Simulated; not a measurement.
# Scatterers in a linear Os chain

Which defect blocks the current most, and in which spin?

Method: DFT PBE, plane waves, PAW; relaxation of a chain's period, in the first sound run; inputs show where later runs differ.

This is a report of a sequence of runs, with most program output left out.

**1. The structure**

The cell holds 1 atom: 1 Os. Its edges and angles: a = 7.500 Å, b = 7.500 Å, c = 2.678 Å, α = 90.0°, β = 90.0°, γ = 90.0°. Vacuum lies along a and b. The structure's axis is c.

**2. The relaxed wire**

Band widths follow the bond lengths, so the chain is relaxed first. The atoms and the third cell vector are free; the box across stays fixed as vacuum. Moments are seeded so that a magnetic state can form if it lies lower. A Fermi-Dirac smearing is set since the result may be a metal. The pressure printed is a third of the stress's trace over the whole box, vacuum included; only the stress along the axis is relaxed.

input.yaml reads:

```yaml
crystal:
  lattice:
    - [7.5, 0.0, 0.0]
    - [0.0, 7.5, 0.0]
    - [0.0, 0.0, 2.6784]
  atoms:
    - { symbol: Os, position: [0.5, 0.5, 0.0], spin: 1.5 }
magnetization:
  spin_polarized: true
kpoints:
  mp_grid: { grid: [1, 1, 30] }
scf:
  occupations: { method: fermi_dirac, width: 0.05 }
hamiltonian:
  xc: pbe
relax:
  cell: { fix: [a, b, alpha, beta, gamma] }
  max_steps: 60
```

The run is started by

```console
$ dft run input.yaml --threads 4 --pin off --max-ram 8192MiB --backend cpu --events-out ev --progress --plain --runs-dir out
```

Wall time 8.1 s (4 threads of Intel Xeon Platinum 8488C (Sapphire Rapids), shared host); peak memory 0.46 GiB; 28 s of CPU time.

The steps of the relaxation:

```csv
step,energy less that of the first step (eV),largest force component (eV/Å),pressure (GPa),volume (Å³)
1,0.0000,0.0000,-2.75,150.66
2,-0.3618,0.0000,-2.48,143.32
3,-0.6629,0.0000,-2.10,135.97
4,-0.8393,0.0000,-0.51,128.63
5,-0.8626,0.0000,-0.35,126.73
6,-0.8303,0.0000,1.33,123.56
7,-0.8639,0.0000,-0.13,126.24
8,-0.8639,0.0000,-0.10,126.18
9*,-0.8627,0.0000,-0.10,126.18
```

Relaxation steps marked * repeat the geometry before them on a plane-wave basis chosen anew for their cell, so energy and pressure can jump there. Relaxation step 6 was tried and not accepted.

```csv
cell as run,before,after,change
c (Å),2.678,2.243,-16.2 %
```

The relaxed structure:

```cif
data_structure
_symmetry_space_group_name_H-M 'P 1'
_symmetry_Int_Tables_number 1
_cell_length_a 7.5000
_cell_length_b 7.5000
_cell_length_c 2.2432
_cell_angle_alpha 90.000
_cell_angle_beta 90.000
_cell_angle_gamma 90.000
_cell_volume 126.18
loop_
_atom_site_label
_atom_site_type_symbol
_atom_site_fract_x
_atom_site_fract_y
_atom_site_fract_z
_atom_site_occupancy
Os1 Os 0.50000 0.50000 0.00000 1
```

Numbers from this step:

```
energy at zero smearing    : -11379.5896 eV
cell length along the wire : 2.243 Å
```

The cell's length comes to 2.243 Å with no moment. That is -16 % against the start, more than a small adjustment.

The cell shrank by 16.2 % in its periodic edges.

**3. Bands of the perfect wire**

This step: DFT PBE, plane waves, PAW; channels and complex bands of a perfect chain.

At the relaxed period the Bloch states of the perfect chain are found at each energy: those that move forward count the open channels, and those that decay describe how a disturbance dies away inside the wire itself. An energy step of 0.035 eV is under the 0.039 eV that the program asks for its thermal average at 300 K.

input.yaml reads:

```yaml
crystal:
  lattice:
    - [7.5, 0.0, 0.0]
    - [0.0, 7.5, 0.0]
    - [0.0, 0.0, 2.2431774814]
  atoms:
    - { symbol: Os, position: [0.5, 0.5, 0.0] }
kpoints:
  mp_grid: { grid: [1, 1, 36] }
scf:
  occupations: { method: fermi_dirac, width: 0.05 }
hamiltonian:
  xc: pbe
output:
  transmission:
    e_range: [-2, 2]
    de: 0.035
    kmesh: [1, 1]
    reduced_basis: true
    leads: [[0, 0]]
```

The job ended after 5 s (4 threads; peak memory 0.5 GiB).

Numbers from this step:

```yaml
energy_at_zero_smearing: -11379.5819 eV
channels_at_the_energy_nearest_the_fermi_level_one_spin: 6
conductance_of_the_lead_as_this_run_defines_it: 6.000 G₀
band_gap: 0 eV
```

The open channels of the lead, one spin by energy, zero at the Fermi level:

energy (eV), open channels of the lead, one spin and a bar from the least value:
```
    -2.00       4.00 ##########
    -1.90       4.00 ##########
    -1.79       4.00 ##########
    -1.69       4.00 ##########
    -1.58       4.00 ##########
    -1.48       6.00 ##############################
    -1.37       6.00 ##############################
    -1.23       6.00 ##############################
    -1.12       6.00 ##############################
    -1.02       6.00 ##############################
    -0.92       6.00 ##############################
    -0.81       6.00 ##############################
    -0.70       6.00 ##############################
    -0.60       6.00 ##############################
    -0.49       6.00 ##############################
    -0.39       6.00 ##############################
    -0.28       6.00 ##############################
    -0.18       6.00 ##############################
    -0.07       6.00 ##############################
    -0.01       6.00 ##############################
     0.07       6.00 ##############################
     0.17       6.00 ##############################
     0.28       6.00 ##############################
     0.38       6.00 ##############################
     0.48       4.00 ##########
     0.59       4.00 ##########
     0.69       4.00 ##########
     0.80       4.00 ##########
     0.91       4.00 ##########
     1.01       4.00 ##########
     1.11       4.00 ##########
     1.22       4.00 ##########
     1.36       4.00 ##########
     1.47       4.00 ##########
     1.57       3.00 
     1.68       3.00 
     1.78       3.00 
     1.89       3.00 
     1.99       3.00
```

The slowest values at each energy, most degenerate partners merged, listed up to 1.5 1/Å. Table of Im kz of the slowest decaying states by energy, zero at the Fermi level:

```csv
energy (eV),decay 1 (Å⁻¹),decay 2 (Å⁻¹),decay 3 (Å⁻¹),decay 4 (Å⁻¹)
-2.0000,0.485,0.490,1.30,1.35
-1.7550,0.352,0.359,1.27,1.33
-1.5100,0.0848,0.108,1.25,1.31
-1.2650,1.22,1.28,1.43,-
-0.9850,1.19,1.25,1.41,-
-0.7400,1.16,1.22,1.38,-
-0.4950,1.13,1.20,1.36,-
-0.2500,1.11,1.17,1.33,-
-0.0050,1.08,1.14,1.31,1.48
0.2400,1.05,1.11,1.28,1.46
0.4850,0.101,0.103,1.01,1.08
0.7650,0.310,0.310,0.977,1.05
1.0100,0.403,0.403,0.943,1.02
1.2550,0.471,0.471,0.909,0.984
1.5000,0.0313,0.525,0.525,0.873
1.7450,0.166,0.570,0.57,0.836
```

By hand: the program gives 8.2646 × 10^14 S/m² over the cell's cross-section of 56.25 Å² = 5.625 × 10^-19 m², so one cell conducts 4.649 × 10^-4 S. Divided by G0 = 2e²/h = 7.748 × 10^-5 S this is 6.00 G0, a resistance of 2.15 kΩ.

At the computed energy nearest the Fermi level there are 6 channels a spin, and the thermal average gives 6.00 G₀.

**4. Relaxing the junction**

This step: DFT PBE, plane waves, PAW; relaxation of a junction in a chain, ends held.

System of this step: linear Os chain, one Os replaced by Bi. The cell holds 12 atoms: 11 Os and 1 Bi. Cell: a = 7.500 Å, b = 7.500 Å, c = 26.990 Å, α = 90.0°, β = 90.0°, γ = 90.0°. Regions: held atoms, 7 atoms (7 Os); free atoms, 5 atoms (4 Os and 1 Bi). Vacuum lies along a and b. The structure's axis is c.

5 atoms at the defect are free to relax, while 7 stay where the perfect chain has them, so that the ends still repeat as a lead.

input.yaml reads:

```yaml
crystal:
  lattice:
    - [7.5, 0.0, 0.0]
    - [0.0, 7.5, 0.0]
    - [0.0, 0.0, 26.9901297762]
  atoms:
    - { symbol: Os, position: [0.5, 0.5, 0.0] }
    - { symbol: Os, position: [0.5, 0.5, 0.08311103] }
    - { symbol: Os, position: [0.5, 0.5, 0.16622206] }
    - { symbol: Os, position: [0.5, 0.5, 0.24933309] }
    - { symbol: Os, position: [0.5, 0.5, 0.332444119] }
    - { symbol: Os, position: [0.5, 0.5, 0.415555149] }
    - { symbol: Bi, position: [0.5, 0.5, 0.5] }
    - { symbol: Os, position: [0.5, 0.5, 0.584444851] }
    - { symbol: Os, position: [0.5, 0.5, 0.667555881] }
    - { symbol: Os, position: [0.5, 0.5, 0.75066691] }
    - { symbol: Os, position: [0.5, 0.5, 0.83377794] }
    - { symbol: Os, position: [0.5, 0.5, 0.91688897] }
kpoints:
  mp_grid: { grid: [1, 1, 3] }
scf:
  occupations: { method: fermi_dirac, width: 0.05 }
hamiltonian:
  xc: pbe
relax:
  constraints: [{ sites: [0, 1, 2, 3, 9, 10, 11] }]
  f_tol: 0.03
  max_steps: 40
```

Elapsed: 15 s, on 4 threads; peak memory 2 GiB.

Relaxation path:

```csv
step,energy less that of the first step (eV),largest force component (eV/Å)
1,0.0000,7.7177
2,-1.4158,0.9564
3,-1.4308,0.3920
4,-1.4341,0.0140
5,-1.4341,0.0129
```

The run keeps the 16 symmetry operations that it works with, so distortions that break them were not tested.

The atoms that moved most (Å):

```csv
atom,dx,dy,dz,length
Os6,0.000,0.000,-0.199,0.199
Os8,0.000,0.000,0.199,0.199
Os5,0.000,0.000,-0.086,0.086
Os9,0.000,0.000,0.086,0.086
```

Numbers from this step:

| Item | Value |
| --- | --- |
| energy at zero smearing | -137569.7698 eV |

The largest force component on a free atom ends at 0.013 eV/Å, under the limit of 0.03. Bi ends nearest to Os at 2.48 Å and Os at 2.48 Å.

**5. Transmission, defect one Os replaced by Bi**

This step: DFT PBE, plane waves, PAW; transmission of a junction in a chain.

The cell is now read as a scatterer between two semi-infinite leads, named by two sites one period apart. The scattering states in its self-consistent potential are matched to the leads' states at each energy. One point across is taken, as for a wire in vacuum.

input.yaml reads:

```yaml
crystal:
  lattice:
    - [7.5, 0.0, 0.0]
    - [0.0, 7.5, 0.0]
    - [0.0, 0.0, 26.9901297762]
  atoms:
    - { symbol: Os, position: [0.5, 0.5, 0.0] }
    - { symbol: Os, position: [0.5, 0.5, 0.08311103] }
    - { symbol: Os, position: [0.5, 0.5, 0.16622206] }
    - { symbol: Os, position: [0.5, 0.5, 0.24933309] }
    - { symbol: Os, position: [0.5, 0.5, 0.3292672747] }
    - { symbol: Os, position: [0.5, 0.5, 0.4081804294] }
    - { symbol: Bi, position: [0.5, 0.5, 0.5] }
    - { symbol: Os, position: [0.5, 0.5, 0.5918195706] }
    - { symbol: Os, position: [0.5, 0.5, 0.6707327253] }
    - { symbol: Os, position: [0.5, 0.5, 0.75066691] }
    - { symbol: Os, position: [0.5, 0.5, 0.83377794] }
    - { symbol: Os, position: [0.5, 0.5, 0.91688897] }
kpoints:
  mp_grid: { grid: [1, 1, 5] }
scf:
  occupations: { method: fermi_dirac, width: 0.05 }
hamiltonian:
  xc: pbe
output:
  transmission:
    e_range: [-2, 2]
    de: 0.035
    kmesh: [1, 1]
    reduced_basis: true
    leads: [[11, 0]]
  dos: { projected: true, e_range: [-4, 3] }
  write_potential: true
  write_density: true
  volumetric_format: npy
  elf: true
```

It took 33 s on 4 threads; peak memory 2.7 GiB.

Numbers from this step:

| Quantity | Value |
| --- | --- |
| energy at zero smearing | -137569.7242 eV |
| transmission at the energy nearest the Fermi level, one spin | 2.725 |
| step of the lead's Hamiltonian | 22.3 meV |
| conductance of the junction | 2.720 G₀ |

Table of transmission, one spin by energy, zero at the Fermi level:

energy (eV), transmission, one spin and a bar from the least value:
```
    -2.00       1.53 
    -1.90       1.58 #
    -1.79       1.64 ###
    -1.69       1.70 ####
    -1.58       1.76 ######
    -1.48       1.83 #######
    -1.37       1.91 #########
    -1.23       2.03 ############
    -1.12       2.13 ##############
    -1.02       2.23 #################
    -0.92       2.34 ###################
    -0.81       2.45 ######################
    -0.70       2.54 ########################
    -0.60       2.63 ##########################
    -0.49       2.70 ############################
    -0.39       2.75 #############################
    -0.28       2.78 ##############################
    -0.21       2.78 ##############################
    -0.18       2.78 ##############################
    -0.07       2.76 #############################
    -0.01       2.72 #############################
     0.07       2.68 ############################
     0.17       2.60 ##########################
     0.28       2.51 #######################
     0.38       2.40 #####################
     0.48       2.28 ##################
     0.59       2.17 ###############
     0.69       2.06 #############
     0.80       1.96 ##########
     0.91       1.87 ########
     1.01       1.80 ######
     1.11       1.74 #####
     1.22       1.70 ####
     1.36       1.70 ####
     1.47       1.74 #####
     1.57       1.68 ####
     1.68       1.66 ###
     1.78       1.65 ###
     1.89       1.66 ###
     1.99       1.67 ###
```

Open channels of the lead, one spin against energy, zero at the Fermi level:

energy (eV), open channels of the lead, one spin and a bar from the least value:
```
    -2.00       4.00 ##########
    -1.90       4.00 ##########
    -1.79       4.00 ##########
    -1.69       4.00 ##########
    -1.58       4.00 ##########
    -1.48       6.00 ##############################
    -1.37       6.00 ##############################
    -1.23       6.00 ##############################
    -1.12       6.00 ##############################
    -1.02       6.00 ##############################
    -0.92       6.00 ##############################
    -0.81       6.00 ##############################
    -0.70       6.00 ##############################
    -0.60       6.00 ##############################
    -0.49       6.00 ##############################
    -0.39       6.00 ##############################
    -0.28       6.00 ##############################
    -0.18       6.00 ##############################
    -0.07       6.00 ##############################
    -0.01       6.00 ##############################
     0.07       6.00 ##############################
     0.17       6.00 ##############################
     0.28       6.00 ##############################
     0.38       6.00 ##############################
     0.48       4.00 ##########
     0.59       4.00 ##########
     0.69       4.00 ##########
     0.80       4.00 ##########
     0.91       4.00 ##########
     1.01       4.00 ##########
     1.11       4.00 ##########
     1.22       4.00 ##########
     1.36       4.00 ##########
     1.47       3.00 
     1.57       3.00 
     1.68       3.00 
     1.78       3.00 
     1.89       3.00 
     1.99       3.00
```

Projected DOS an atom over height of the atomic layer and energy from the Fermi level. Layers: Os Os Os Os Os Os Bi Os Os Os Os Os (hydrogen named only where alone); broadened by a Gaussian of 0.15 eV, since few k-points sample the long cell.

Ten even steps from '0' (0.04 states/eV) to '9' (5.19 states/eV), each cell a mean:
```
321111111112
211221012211
110011011001
332221212223
456544244565
455356265355
345236263254
534416261443
342514241524
434514141543
557324242375
865243234256
333693039633
142553135524
231212121213
211221012211
302322022320
101101010110
001000000010
023011011032
011000000011
000000000000
```
Columns: height of the atomic layer (Å) from 0 to 24.7 (not evenly spaced); rows upwards: energy from the Fermi level (eV) from -3.98 to 1.47.

Electrostatic potential energy in the ca plane at fractional y = 0.500, with atoms of Os and Bi within 0.2 Å of it. With pseudopotentials it is smooth inside the atoms' cores, unlike the true potential.

Ten even steps from '0' (-62 eV) to '9' (4 eV), each cell a mean:
```
99999999999999999999999999999999999999999999
99999999999999999999999999999999999999999999
99999999999999999999999999999999999999999999
99999999999999999999999999999999999999999999
99999999999999999999999999999999999999999999
99999999999999999999999999999999999999999999
88999988899988899988999988889998889998889998
55688755688755688755688864468886557876557875
11367411257311266311368610027852114752125752
00156200145200145100157400006740002530003530
00256300146200155200257500016741003641003630
33578533477533477533578731157874336764236863
77899877889877889877899877789988778987778987
99999999999999999999999999999999999999999999
99999999999999999999999999999999999999999999
99999999999999999999999999999999999999999999
99999999999999999999999999999999999999999999
99999999999999999999999999999999999999999999
99999999999999999999999999999999999999999999
99999999999999999999999999999999999999999999
```
Columns run along c (16.0 Å, from fractional 0.16 to 0.75 of the cell; values clipped at the 3rd and 97th percentile), rows up along a (7.5 Å). Atoms in or near the plane, at fractional coordinates: Os at (0.17, 0.50), Os at (0.25, 0.50), Os at (0.33, 0.50), Os at (0.41, 0.50), Bi at (0.50, 0.50), Os at (0.59, 0.50), Os at (0.67, 0.50).

Valence density in the ca plane at fractional y = 0.500, with atoms of Os and Bi within 0.2 Å of it. It is the smooth field of the valence electrons, not physical close to the nuclei.

Ten even steps from '0' (0.0 e/Å³) to '9' (7.9 e/Å³), each cell a mean:
```
00000000000000000000000000000000000000000000
00000000000000000000000000000000000000000000
00000000000000000000000000000000000000000000
00000000000000000000000000000000000000000000
00000000000000000000000000000000000000000000
00000000000000000000000000000000000000000000
00000000000000000000000000000000000000000000
22100012100012100122100011100001210001210001
67311267411367411367310136520014762125752125
99621499721599722699610259841027994138983138
89511489621489621589510157731026983127973137
44200134210134210244200023310002431013431013
00000000000000000000000000000000000000000000
00000000000000000000000000000000000000000000
00000000000000000000000000000000000000000000
00000000000000000000000000000000000000000000
00000000000000000000000000000000000000000000
00000000000000000000000000000000000000000000
00000000000000000000000000000000000000000000
00000000000000000000000000000000000000000000
```
Columns run along c (16.0 Å, from fractional 0.16 to 0.75 of the cell), rows up along a (7.5 Å). Atoms in or near the plane, at fractional coordinates: Os at (0.17, 0.50), Os at (0.25, 0.50), Os at (0.33, 0.50), Os at (0.41, 0.50), Bi at (0.50, 0.50), Os at (0.59, 0.50), Os at (0.67, 0.50).

ELF in the ca plane at fractional y = 0.500, with atoms of Os and Bi within 0.2 Å of it. It is the smooth field of the valence electrons, not physical close to the nuclei.

Values, 11 rows by 16 columns, each cell a mean:
```
0.02 0.01 0.01 0.01 0.01 0.01 0.02 0.01 0.00 0.00 0.00 0.01 0.02 0.01 0.01 0.01
0.07 0.06 0.07 0.07 0.06 0.07 0.09 0.07 0.06 0.09 0.06 0.08 0.08 0.06 0.06 0.07
0.21 0.22 0.21 0.25 0.21 0.24 0.24 0.19 0.27 0.35 0.24 0.20 0.25 0.23 0.22 0.24
0.30 0.36 0.30 0.38 0.30 0.36 0.33 0.29 0.45 0.46 0.42 0.29 0.35 0.33 0.32 0.36
0.58 0.37 0.58 0.40 0.54 0.45 0.51 0.46 0.41 0.30 0.39 0.52 0.46 0.49 0.49 0.45
0.56 0.42 0.56 0.47 0.55 0.50 0.53 0.52 0.34 0.14 0.36 0.55 0.52 0.53 0.53 0.51
0.49 0.36 0.49 0.38 0.46 0.41 0.45 0.40 0.44 0.38 0.41 0.44 0.42 0.43 0.43 0.41
0.28 0.34 0.28 0.36 0.28 0.34 0.32 0.27 0.42 0.46 0.39 0.27 0.34 0.31 0.31 0.34
0.17 0.16 0.16 0.19 0.16 0.18 0.19 0.15 0.20 0.27 0.18 0.16 0.19 0.17 0.17 0.19
0.05 0.03 0.04 0.04 0.04 0.04 0.06 0.05 0.03 0.04 0.03 0.05 0.06 0.04 0.04 0.04
0.01 0.01 0.01 0.01 0.00 0.01 0.01 0.00 0.00 0.00 0.00 0.01 0.01 0.01 0.00 0.01
```
Columns run along c (16.0 Å, from fractional 0.16 to 0.75 of the cell), rows up along a (7.5 Å). Atoms in or near the plane, at fractional coordinates: Os at (0.17, 0.50), Os at (0.25, 0.50), Os at (0.33, 0.50), Os at (0.41, 0.50), Bi at (0.50, 0.50), Os at (0.59, 0.50), Os at (0.67, 0.50).

By hand: the program gives 3.7462 × 10^14 S/m² over the cell's cross-section of 56.25 Å² = 5.625 × 10^-19 m², so one cell conducts 2.107 × 10^-4 S. Divided by G0 = 2e²/h = 7.748 × 10^-5 S this is 2.72 G0, a resistance of 4.75 kΩ.

The conductance is 2.72 G₀, with 6 channels a spin open in the lead. The lead's Hamiltonian steps by 22.3 meV, which the program lets pass, though it counts in the error estimate.

(Part 1 of 2 ends here.)

[Logs are printed without paths, hosts, clocks, repeated set-up lines and the standing remarks that a program may print on its own settings, such as how far it seeks lower states.]

[Hosts, paths, dates, database ids (printed as entryN), source tags and the programs' standing remarks are cut or masked in the printed files.]
